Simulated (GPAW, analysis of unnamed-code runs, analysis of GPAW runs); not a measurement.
# Interstitial Mn in Si: charge-transition level, PBE (GPAW)

Aim: the charge-transition level of interstitial Mn in Si, to be set beside the measurement. Set-up: PBE, plane waves 500 eV, 64-site cell, PBE lattice, k: the zone centre alone then 2x2x2 shifted, symmetric start, dielectric constants 11.7 and 11.7 (handbook). The model is a cell of 64 host atoms with 1 Mn put in. The level is the Fermi energy at which two charge states have equal formation energy, after a correction for the images of the charge. Another start tests whether the structure found is the lowest.

**The experiment.** (+1/0) level below the conduction-band bottom: 0.42 eV, by DLTS (quoted in “Electronic structure of transition-atom impurities in semiconductors: Substitutional 3d impurities in silicon”, 1983, A. Zunger and U. Lindefelt, quoting earlier work (1981)).

Program: GPAW 26.7.0. Level of theory: GPAW plane-wave PAW DFT, PBE; relaxation of all atoms of a defect supercell. Results are calculated unless marked as measured.

### 1. The structure

The cell holds 65 atoms: 64 Si and 1 Mn. Cell: a = 10.950 Å, b = 10.950 Å, c = 10.950 Å, α = 90.0°, β = 90.0°, γ = 90.0°. It derives from Si (space group Fd-3m). Nearest the centre at fractional (0.625, 0.625, 0.125): Mn65 at 0.00 Å, Si50 at 2.37 Å, Si52 at 2.37 Å, Si49 at 2.37 Å, Si51 at 2.37 Å, Si54 at 2.74 Å, Si55 at 2.74 Å, Si53 at 2.74 Å. The cell carries charge +1.

The host's primitive cell comes from a first run (GPAW plane-wave PAW DFT, PBE; relaxation of cell and atoms of a defect-free cell): vectors of 3.871, 3.871 and 3.871 Å. That is 20.51 Å³ an atom, 2.4 % over the diffraction cell's volume. The supercell is built on it.

### 2. Relaxation, charge +1

Every later number rests on the structure around the defect, so the atoms are relaxed at the host's lattice first.

The input, run.py:

```python
import numpy as np
from ase.io import read, write
from ase.parallel import parprint, world
from gpaw import GPAW, PW
from ase.optimize import BFGS

atoms = read('POSCAR')
magmoms = np.zeros(len(atoms))
magmoms[[64]] = 4 / 1
atoms.set_initial_magnetic_moments(magmoms)
calc = GPAW(mode=PW(500),
            xc='PBE',
            kpts={'size': (1, 1, 1), 'gamma': True},
            charge=1,
            occupations={'name': 'fermi-dirac', 'width': 0.01, 'fixmagmom': True},
            nbands=145,
            convergence={'density': 1e-05, 'forces': 0.001},
            maxiter=150,
            symmetry='off',
            txt='gpaw.txt')
atoms.calc = calc
opt = BFGS(atoms, trajectory='relax.traj', logfile='-')
done = opt.run(fmax=0.02, steps=80)
parprint('Converged:', done)
energy = atoms.get_potential_energy()
forces = atoms.get_forces()
parprint(f'Energy: {energy:.6f} eV, largest force {np.linalg.norm(forces, axis=1).max():.4f} eV/A')
calc.write('gs.gpw')
write('final.xyz', atoms)
parprint('Moments:', atoms.get_magnetic_moments().round(3))
for s in range(calc.get_number_of_spins()):
    parprint('Levels (eV), spin', s, calc.get_eigenvalues(kpt=0, spin=s)[-16:].round(3))
```

The input, POSCAR:

```
Si Mn
 1.0000000000000000
    10.9496899409217718    0.0000000000000009    0.0000000000000000
    -0.0000000000000036   10.9496899409217754    0.0000000000000000
     0.0000000000000000    0.0000000000000009   10.9496899409217718
 Si  Mn 
  64   1
Direct
  0.0000000004355884  0.0000000004355882  0.2500000004355883
  0.0000000004355884  0.2500000004355882  0.0000000004355883
  0.2500000004355884  0.0000000004355882  0.0000000004355883
  0.2500000004355884  0.2500000004355882  0.2500000004355883
  0.1250000001967486  0.1250000001967483  0.3750000001967486
  0.1250000001967486  0.3750000001967483  0.1250000001967486
  0.3750000001967486  0.1250000001967483  0.1250000001967486
  0.3750000001967486  0.3750000001967483  0.3750000001967486
  0.0000000004355884  0.0000000004355882  0.7500000004355881
  0.0000000004355884  0.2500000004355882  0.5000000004355882
  0.2500000004355884  0.0000000004355882  0.5000000004355882
  0.2500000004355884  0.2500000004355882  0.7500000004355881
  0.1250000001967486  0.1250000001967483  0.8750000001967486
  0.1250000001967486  0.3750000001967483  0.6250000001967486
  0.3750000001967486  0.1250000001967483  0.6250000001967486
  0.3750000001967486  0.3750000001967483  0.8750000001967486
  0.0000000004355884  0.5000000004355882  0.2500000004355883
  0.0000000004355884  0.7500000004355882  0.0000000004355883
  0.2500000004355884  0.5000000004355882  0.0000000004355883
  0.2500000004355884  0.7500000004355882  0.2500000004355883
  0.1250000001967486  0.6250000001967483  0.3750000001967486
  0.1250000001967486  0.8750000001967482  0.1250000001967486
  0.3750000001967486  0.6250000001967483  0.1250000001967486
  0.3750000001967486  0.8750000001967482  0.3750000001967486
  0.0000000004355884  0.5000000004355882  0.7500000004355881
  0.0000000004355884  0.7500000004355882  0.5000000004355882
  0.2500000004355884  0.5000000004355882  0.5000000004355882
  0.2500000004355884  0.7500000004355882  0.7500000004355881
  0.1250000001967486  0.6250000001967483  0.8750000001967486
  0.1250000001967486  0.8750000001967482  0.6250000001967486
  0.3750000001967486  0.6250000001967483  0.6250000001967486
  0.3750000001967486  0.8750000001967482  0.8750000001967486
  0.5000000004355883  0.0000000004355882  0.2500000004355883
  0.5000000004355883  0.2500000004355882  0.0000000004355883
  0.7500000004355885  0.0000000004355882  0.0000000004355883
  0.7500000004355885  0.2500000004355882  0.2500000004355883
  0.6250000001967486  0.1250000001967483  0.3750000001967486
  0.6250000001967486  0.3750000001967482  0.1250000001967486
  0.8750000001967486  0.1250000001967483  0.1250000001967486
  0.8750000001967486  0.3750000001967482  0.3750000001967486
  0.5000000004355883  0.0000000004355882  0.7500000004355881
  0.5000000004355883  0.2500000004355882  0.5000000004355882
  0.7500000004355885  0.0000000004355882  0.5000000004355882
  0.7500000004355885  0.2500000004355882  0.7500000004355881
  0.6250000001967486  0.1250000001967483  0.8750000001967486
  0.6250000001967486  0.3750000001967482  0.6250000001967486
  0.8750000001967486  0.1250000001967483  0.6250000001967486
  0.8750000001967486  0.3750000001967482  0.8750000001967486
  0.5000000004355883  0.5000000004355881  0.2500000004355883
  0.5000000004355883  0.7500000004355882  0.0000000004355883
  0.7500000004355885  0.5000000004355882  0.0000000004355883
  0.7500000004355885  0.7500000004355882  0.2500000004355883
  0.6250000001967486  0.6250000001967482  0.3750000001967486
  0.6250000001967486  0.8750000001967484  0.1250000001967486
  0.8750000001967486  0.6250000001967482  0.1250000001967486
  0.8750000001967486  0.8750000001967484  0.3750000001967486
  0.5000000004355883  0.5000000004355881  0.7500000004355881
  0.5000000004355883  0.7500000004355882  0.5000000004355882
  0.7500000004355885  0.5000000004355882  0.5000000004355882
  0.7500000004355885  0.7500000004355882  0.7500000004355881
  0.6250000001967486  0.6250000001967482  0.8750000001967486
  0.6250000001967486  0.8750000001967484  0.6250000001967486
  0.8750000001967486  0.6250000001967482  0.6250000001967486
  0.8750000001967486  0.8750000001967484  0.8750000001967486
  0.6250000004355883  0.6250000004355882  0.1250000004355883
```

On the command line:

```bash
$ OMP_NUM_THREADS=1 mpirun -n 4 gpaw python run.py > stdout
```

The program printed:

```text
__  _  _
 | _ |_)|_||  |
 |__||  | ||/\| - 26.7.0

Input parameters:
  mode=PW(ecut=500.0),
  charge=1,
  convergence={'density': 1e-05, 'forces': 0.001},
  kpts=MonkhorstPack(size=(1, 1, 1), gamma=True),
  maxiter=150,
  nbands=145,
  occupations=Occupations(name='fermi-dirac', width=0.01, fixmagmom=True),
  symmetry=Symmetry(point_group=False, time_reversal=False),
  xc=XC(name='PBE')

Diagonalizing LCAO Hamiltonian
Converting LCAO to pw mode

                       Si           Si
              Si            Si
                   Si           Si
                Si Si        Si  Si
          Si            Si
           Si  Si    Si Si   Si   Si
            SSi          SSi
       Si        Si Si Si     Si    Si
              Si  Si        Si Si
         Si        Si Si        Si
              SiSi Si      SiSi  Si
          SSi           Si
            Si Si    Si  Si MSi   Si
             Si           Si
       Si        Si Si        Si
                  Si           Si
         Si           Si
              Si           Si

Atoms  # Å, Bohr magnetons
|    | symbol |        x |        y |        z |    initial magnetic moments |
|----|--------|----------|----------|----------|-----------------------------|
|  0 |     Si | 0.000000 | 0.000000 | 2.737422 | ( 0.0000,  0.0000,  0.0000) |
|  1 |     Si | 0.000000 | 2.737422 | 0.000000 | ( 0.0000,  0.0000,  0.0000) |
|  2 |     Si | 2.737422 | 0.000000 | 0.000000 | ( 0.0000,  0.0000,  0.0000) |
|  3 |     Si | 2.737422 | 2.737422 | 2.737422 | ( 0.0000,  0.0000,  0.0000) |
|  4 |     Si | 1.368711 | 1.368711 | 4.106134 | ( 0.0000,  0.0000,  0.0000) |
|  5 |     Si | 1.368711 | 4.106134 | 1.368711 | ( 0.0000,  0.0000,  0.0000) |
|  6 |     Si | 4.106134 | 1.368711 | 1.368711 | ( 0.0000,  0.0000,  0.0000) |
|  7 |     Si | 4.106134 | 4.106134 | 4.106134 | ( 0.0000,  0.0000,  0.0000) |
|  8 |     Si | 0.000000 | 0.000000 | 8.212267 | ( 0.0000,  0.0000,  0.0000) |
|  9 |     Si | 0.000000 | 2.737422 | 5.474845 | ( 0.0000,  0.0000,  0.0000) |
| 10 |     Si | 2.737422 | 0.000000 | 5.474845 | ( 0.0000,  0.0000,  0.0000) |
| 11 |     Si | 2.737422 | 2.737422 | 8.212267 | ( 0.0000,  0.0000,  0.0000) |
| 12 |     Si | 1.368711 | 1.368711 | 9.580979 | ( 0.0000,  0.0000,  0.0000) |
| 13 |     Si | 1.368711 | 4.106134 | 6.843556 | ( 0.0000,  0.0000,  0.0000) |
| 14 |     Si | 4.106134 | 1.368711 | 6.843556 | ( 0.0000,  0.0000,  0.0000) |
| 15 |     Si | 4.106134 | 4.106134 | 9.580979 | ( 0.0000,  0.0000,  0.0000) |
[...]
| 64 |     Mn | 6.843556 | 6.843556 | 1.368711 | ( 0.0000,  0.0000,  4.0000) |

Unit cell  # Å
| periodic |         x |         y |         z |   lengths |    angles |
|----------|-----------|-----------|-----------|-----------|-----------|
|      yes | 10.949690 |  0.000000 |  0.000000 | 10.949690 | 90.000000 |
|      yes | -0.000000 | 10.949690 |  0.000000 | 10.949690 | 90.000000 |
|      yes |  0.000000 |  0.000000 | 10.949690 | 10.949690 | 90.000000 |

Number of symmetries: 1
Symmetry operations  # r_c * U_cc + t_c -> r_c
|   | kind |            matrix            |
|---|------|------------------------------|
| 0 |  E   |  1, 0, 0,  0, 1, 0,  0, 0, 1 |

BZ-sampling:
  Number of BZ points: 1
  Number of IBZ points: 1

  Monkhorst-Pack size: [1, 1, 1]
  Monkhorst-Pack shift: [0, 0, 0]

K-points  # in reciprocal-cell coordinates
|   |                                coordinates |     weight |
|---|--------------------------------------------|------------|
| 0 | (  0.00000000,   0.00000000,   0.00000000) | 1.00000000 |

Plane wave coefficients: 16686
Cutoff: 500.0 eV

Spin-components: 2 (collinear spins)
Bands:           145
Projectors:      326
Spin-degeneracy: 1
Datatype:        float64

Density:
  Valence electrons: 271.0
  Components: 2
  Grid points: [60 60 60]
  Charge: 1.0  # |e|

Potential:
  Grid points: [60 60 60]

species:
  Si:
    name:    Silicon
    Z:       14.0
    valence: 4
    core:    10
    charge:  0.0  # [|e|]
    compensation charges:
      type: gauss
      rc: 0.33  # [Å]
      lmax: 2
    cutoffs:
      filter: 1.86  # [Å]
      core: 2.06  # [Å]
    projectors
    | kind |    occ | energy [eV] | rcut [Å] |
    |------|--------|-------------|----------|
    |   3s |  2.000 |     -10.812 |    1.058 |
    |   3p |  2.000 |      -4.081 |    1.058 |
    |    s |        |      16.399 |    1.058 |
    |    p |        |      23.130 |    1.058 |
    |    d |        |       0.000 |    1.058 |

    Using partial waves for Si as LCAO basis

  Mn:
    name:    Manganese
    Z:       25.0
    valence: 15
    core:    10
    charge:  0.0  # [|e|]
    compensation charges:
      type: gauss
      rc: 0.38  # [Å]
      lmax: 2
    cutoffs:
      filter: 2.14  # [Å]
      core: 0.86  # [Å]
    projectors
    | kind |    occ | energy [eV] | rcut [Å] |
    |------|--------|-------------|----------|
    |   3s |  2.000 |     -85.859 |    1.275 |
    |   4s |  2.000 |      -5.106 |    1.275 |
    |   3p |  6.000 |     -54.597 |    1.281 |
    |   4p |  0.000 |      -1.371 |    1.281 |
    |   3d |  5.000 |      -6.771 |    1.138 |
    |    d |        |      20.441 |    1.138 |

    Using partial waves for Mn as LCAO basis

Reference energy: -536240.120087  # eV

eigensolver:
  PPCG
  Converge bands: occupied
  niter=2

density mixing:
  MSR1-Mixer
  Pratt-step length: 0.05
  Maximum mixing coefficient: 0.75
  Old densities: 10
  SVD Regularization: 0.005
  Good broyden scale: 1.0
  Trust region scale: 1.0
  Backstep threshold: 4.0
  History deletion threshold: 6.0
  Fourier metric: weight=20.0, sigma=0.015

occupation numbers:
  Fixed magnetic moment: 4.000
  Fermi-Dirac:
    width: 0.0100  # eV

poisson solver:
  ecut: 4000.0  # eV
  uniform background charge: 1.0  # electrons

xc functional:
  name: PBE with 2 nearest neighbor stencil

Initialization done in: 6.628 s

convergence criteria:
- Maximum integral of absolute [dens]ity change: 1e-05 electrons / valence electron
- Maximum change in the atomic [forces] across last 2 cycles: 0.001 eV/Ang OR
Maximum error relative to the maximum force is below inf
- Maximum [total energy] change in last 3 cyles: 0.0005 eV / valence electron
- Maximum integral of absolute [eigenst]ate change: 4e-08 eV^2 / valence electron
maximum number of iterations: 150

SCF iterations
|iter     | |      energy | eigst |  dens |force |  magmom |
|---------|-|-------------|-------|-------|------|---------|
|iter:   1| | -356.847762 | +0.14 |       |      |  +4.0102|
|iter:   2| | -355.412432 | -1.00 | -0.77 |      |  +4.0097|
[...]
Initialization done in: 3.089 s

convergence criteria:
- Maximum integral of absolute [dens]ity change: 1e-05 electrons / valence electron
- Maximum change in the atomic [forces] across last 2 cycles: 0.001 eV/Ang OR
Maximum error relative to the maximum force is below inf
- Maximum [total energy] change in last 3 cyles: 0.0005 eV / valence electron
- Maximum integral of absolute [eigenst]ate change: 4e-08 eV^2 / valence electron
maximum number of iterations: 150

SCF iterations
|iter     | |      energy | eigst |  dens |force |  magmom |
|---------|-|-------------|-------|-------|------|---------|
|iter:   1| | -353.019840c| -4.79 |       |      |  +4.0000|
|iter:   2| | -353.019825c| -6.08 | -3.67 |      |  +4.0000|
|iter:   3| | -353.019799c| -6.26 | -3.75 |      |  +4.0000|
|iter:   4| | -353.019792c| -6.56 | -3.93 |      |  +4.0000|
|iter:   5| | -353.019791c| -7.17 | -4.11 |      |  +4.0000|
|iter:   6| | -353.019791c| -7.53c| -4.32 |      |  +4.0000|
|iter:   7| | -353.019792c| -8.11c| -4.62 |      |  +4.0000|
|iter:   8| | -353.019792c| -8.22c| -5.01c|-2.02 |  +4.0000|
|iter:   9| | -353.019792c| -8.37c| -5.29c|-3.51c|  +4.0000|

Converged in 9 steps
SCF loop duration: 48.388 s (5.376 s/step)
Energy contributions relative to reference atoms: (reference = -536240.120087)

Energy contributions:
  Kinetic:         412.634122
  Coulomb:        -367.148399
  Zero:             -0.534198
  External:          0.000000
  Xc:             -397.971315
  Entropy:          -0.000003
  Spinorbit:         0.000000
  ----------------------------
  Free energy:    -353.019793
  Extrapolated:   -353.019792

dipole moment: (6.492095, 6.454712, 3.345161)  # |e|*Ang

Total magnetic moment: (0.000000, 0.000000, 4.000000)

Local magnetic moments
|        x |        y |         z |
|----------|----------|-----------|
[...]
Fermi levels: 5.509, 5.433
Eigenvalues  # (at kpt = [0.000, 0.000, 0.000])
| band index |      eig [eV] | occ [0-1] |      eig [eV] | occ [0-1] |
|------------|---------------|-----------|---------------|-----------|
[...]
|        ... |               |           |               |           |
[...]
|        ... |               |           |               |           |
[...]
Gap: 0.232 eV
Transition (v -> c):
  (s=1, k=0, n=132, [0.00, 0.00, 0.00]) -> (s=1, k=0, n=133, [0.00, 0.00, 0.00])
No difference between direct/indirect transitions

Forces  # eV/Ang
|        x |        y |        z |
|----------|----------|----------|
[...]
Si            Si
               Si           Si
                   Si           Si
                Si  Si        Si Si
          Si            Si
           Si   Si   Si  Si  Si    Si
            SSi           SSi
       Si        Si  SiSi      Si    Si
               Si Si        Si  Si
         Si        Si Si        Si
              SiSi  Si      SiSi Si
          SSi           SSi
            Si  Si   Si   SiMSi    Si
             Si            Si
       Si        Si  Si        Si
                  Si            Si
         Si           Si
              Si            Si

Atoms  # Å, Bohr magnetons
|    | symbol |         x |         y |         z |    initial magnetic moments |
|----|--------|-----------|-----------|-----------|-----------------------------|
[...]
| 56 |     Si |  5.477405 |  5.476689 |  8.237342 | ( 0.0000,  0.0000,  0.0022) |
| 57 |     Si |  5.473406 |  8.232829 |  5.484060 | ( 0.0000,  0.0000,  0.0057) |
| 58 |     Si |  8.233217 |  5.472705 |  5.485005 | ( 0.0000,  0.0000,  0.0058) |
| 59 |     Si |  8.206621 |  8.206224 |  8.224389 | ( 0.0000,  0.0000,  0.0043) |
| 60 |     Si |  6.839037 |  6.840480 |  9.599808 | ( 0.0000,  0.0000,  0.0258) |
| 61 |     Si |  6.844182 |  9.587342 |  6.851107 | ( 0.0000,  0.0000,  0.0104) |
| 62 |     Si |  9.588255 |  6.844379 |  6.850934 | ( 0.0000,  0.0000,  0.0103) |
| 63 |     Si |  9.579548 |  9.579118 |  9.575696 | ( 0.0000,  0.0000, -0.0006) |
| 64 |     Mn |  6.787637 |  6.789616 |  1.314637 | ( 0.0000,  0.0000,  2.5881) |

Unit cell  # Å
| periodic |         x |         y |         z |   lengths |    angles |
|----------|-----------|-----------|-----------|-----------|-----------|
|      yes | 10.949690 |  0.000000 |  0.000000 | 10.949690 | 90.000000 |
|      yes | -0.000000 | 10.949690 |  0.000000 | 10.949690 | 90.000000 |
|      yes |  0.000000 |  0.000000 | 10.949690 | 10.949690 | 90.000000 |

Initialization done in: 3.069 s

convergence criteria:
- Maximum integral of absolute [dens]ity change: 1e-05 electrons / valence electron
- Maximum change in the atomic [forces] across last 2 cycles: 0.001 eV/Ang OR
Maximum error relative to the maximum force is below inf
- Maximum [total energy] change in last 3 cyles: 0.0005 eV / valence electron
- Maximum integral of absolute [eigenst]ate change: 4e-08 eV^2 / valence electron
maximum number of iterations: 150

SCF iterations
|iter     | |      energy | eigst |  dens |force |  magmom |
|---------|-|-------------|-------|-------|------|---------|
|iter:   1| | -353.019995c| -4.83 |       |      |  +4.0001|
|iter:   2| | -353.019978c| -6.13 | -3.72 |      |  +4.0001|
|iter:   3| | -353.019963c| -6.27 | -3.82 |      |  +4.0001|
|iter:   4| | -353.019958c| -6.61 | -3.94 |      |  +4.0001|
|iter:   5| | -353.019956c| -6.81 | -4.11 |      |  +4.0001|
|iter:   6| | -353.019955c| -7.66c| -4.28 |      |  +4.0000|
|iter:   7| | -353.019956c| -7.68c| -4.53 |      |  +4.0000|
|iter:   8| | -353.019956c| -7.90c| -5.01c|-1.94 |  +4.0000|
|iter:   9| | -353.019956c| -8.13c| -5.40c|-3.64c|  +4.0000|

Converged in 9 steps
SCF loop duration: 48.571 s (5.397 s/step)
Energy contributions relative to reference atoms: (reference = -536240.120087)

Energy contributions:
  Kinetic:         412.623012
  Coulomb:        -367.140590
  Zero:             -0.534219
  External:          0.000000
  Xc:             -397.968157
  Entropy:          -0.000003
  Spinorbit:         0.000000
  ----------------------------
  Free energy:    -353.019957
  Extrapolated:   -353.019956

dipole moment: (6.496355, 6.473135, 3.312830)  # |e|*Ang

Total magnetic moment: (0.000000, 0.000000, 4.000000)

Local magnetic moments
|        x |        y |         z |
|----------|----------|-----------|
[...]
Fermi levels: 5.509, 5.433
Eigenvalues  # (at kpt = [0.000, 0.000, 0.000])
| band index |      eig [eV] | occ [0-1] |      eig [eV] | occ [0-1] |
|------------|---------------|-----------|---------------|-----------|
[...]
|        ... |               |           |               |           |
[...]
|        136 |         5.274 |     1.000 |         5.916 |     0.000 |
|        137 |         5.750 |     0.000 |         5.917 |     0.000 |
|        138 |         5.992 |     0.000 |         6.127 |     0.000 |
|        139 |         5.992 |     0.000 |         6.141 |     0.000 |
|        140 |         6.042 |     0.000 |         6.141 |     0.000 |
|        141 |         6.042 |     0.000 |         6.243 |     0.000 |
|        142 |         6.046 |     0.000 |         6.243 |     0.000 |
|        ... |               |           |               |           |
|        144 |         6.405 |     0.000 |         6.626 |     0.000 |

Gap: 0.233 eV
Transition (v -> c):
  (s=1, k=0, n=132, [0.00, 0.00, 0.00]) -> (s=1, k=0, n=133, [0.00, 0.00, 0.00])
No difference between direct/indirect transitions

Forces  # eV/Ang
|        x |        y |        z |
|----------|----------|----------|
[...]
|  0.00377 | -0.00104 | -0.00388 |  # Si  57
| -0.00038 |  0.00464 | -0.00677 |  # Si  58
|  0.00288 |  0.00303 |  0.01322 |  # Si  59
|  0.00997 |  0.00373 |  0.00075 |  # Si  60
|  0.00143 | -0.00300 |  0.00448 |  # Si  61
| -0.00530 |  0.00099 |  0.00292 |  # Si  62
|  0.00148 |  0.00232 |  0.00337 |  # Si  63
|  0.00066 |  0.00039 |  0.00054 |  # Mn  64

# Writing to gs.gpw (mode='')
```

Elapsed: 33 min, on 4 MPI ranks of Arm Neoverse V2, shared host; peak memory 2.5 GiB.

(Continued in part 2 of 4.)

[Logs are printed without paths, hosts, clocks, repeated set-up lines and the standing remarks that a program may print on its own settings, such as how far it seeks lower states.]

[Hosts, paths, dates, database ids (printed as entryN), source tags and the programs' standing remarks are cut or masked in the printed files.]

[For some hosts the program warned that the k-mesh of the response run may be too coarse for force constants and the static dielectric constant; such warnings are not shown here.]
